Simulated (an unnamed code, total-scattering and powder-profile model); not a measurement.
**The PDF of FeSnCl6**

Space group R-3 (no. 148), a = 6.3532 Å, c = 16.9996 Å.

| site | atom | x | y | z |
| --- | --- | --- | --- | --- |
| 3a | Sn | 0 | 0 | 0 |
| 3b | Fe | 1/3 | 2/3 | 1/6 |
| 18f | Cl | 0.3158 | 0.3434 | 0.0851 |

The structure is made up (other elements in a known structure type) and was relaxed with DFT (PBE) in that symmetry; it need not be stable.

Simulated PDF in the usual small-box form: Gaussian pair peaks weighted by bi bj/⟨b⟩² (atomic numbers for X-rays), the baseline −4πρ₀r, resolution damping and a Fourier cut at Qmax. Settings: neutron weights, Uiso Sn 0.0029, Fe 0.0036, Cl 0.0038 Å², Qmax 40 Å⁻¹, Qdamp 0.017 Å⁻¹, Qbroad 0.02 Å⁻¹, δ₂ 0 Å², r up to 20.0 Å.

Q: Where are the maxima of G(r), and which pairs make the first ones?

| maximum (Å) | G (Å⁻²) | heaviest pairs near it |
| --- | --- | --- |
| 2.47 | 2.9 | Fe–Cl 2.434 Å, 6 per Fe on average; Sn–Cl 2.550 Å, 6 per Sn on average |
| 3.58 | 5.0 | Cl–Cl 3.465 to 3.639 Å, 8 per Cl on average |

Weights bi bj/⟨b⟩² an atom pair: Sn–Sn 0.46, Sn–Fe 0.70, Sn–Cl 0.71, Fe–Fe 1.07, Fe–Cl 1.08, Cl–Cl 1.10.

Maxima of clear prominence from the shortest distance on, r in Å (G in Å⁻²): 2.47 (2.9), 3.58 (5.0), 4.57 (1.0), 4.82 (0.8), 5.15 (0.9), 5.91 (1.7), 6.36 (4.0), 6.76 (2.7), 7.39 (-0.8), 8.38 (0.7), 8.81 (2.1), 9.52 (2.6), 10.11 (2.1), 11.30 (5.7), 11.94 (2.0), 12.47 (0.6), 13.00 (0.6), 13.48 (1.2), 13.95 (0.2), 14.43 (1.3), 14.92 (4.3), 15.28 (1.1), 15.68 (1.9), 16.46 (-2.0), 16.95 (6.1), 17.37 (5.1), 18.16 (0.8), 18.53 (2.9), 19.16 (0.0), 19.60 (2.3).

Cost of the run (unnamed code, cell relaxation, PBE, spin-polarised, FeSnCl6, 8 atoms, k-mesh 5×5×5, cutoff 420 eV): 1.8 min of wall time on 4 threads of Intel Xeon Platinum 8259CL at 2.50GHz (Skylake/Cascade Lake), shared host.

[A formula made up here can match a known compound.]
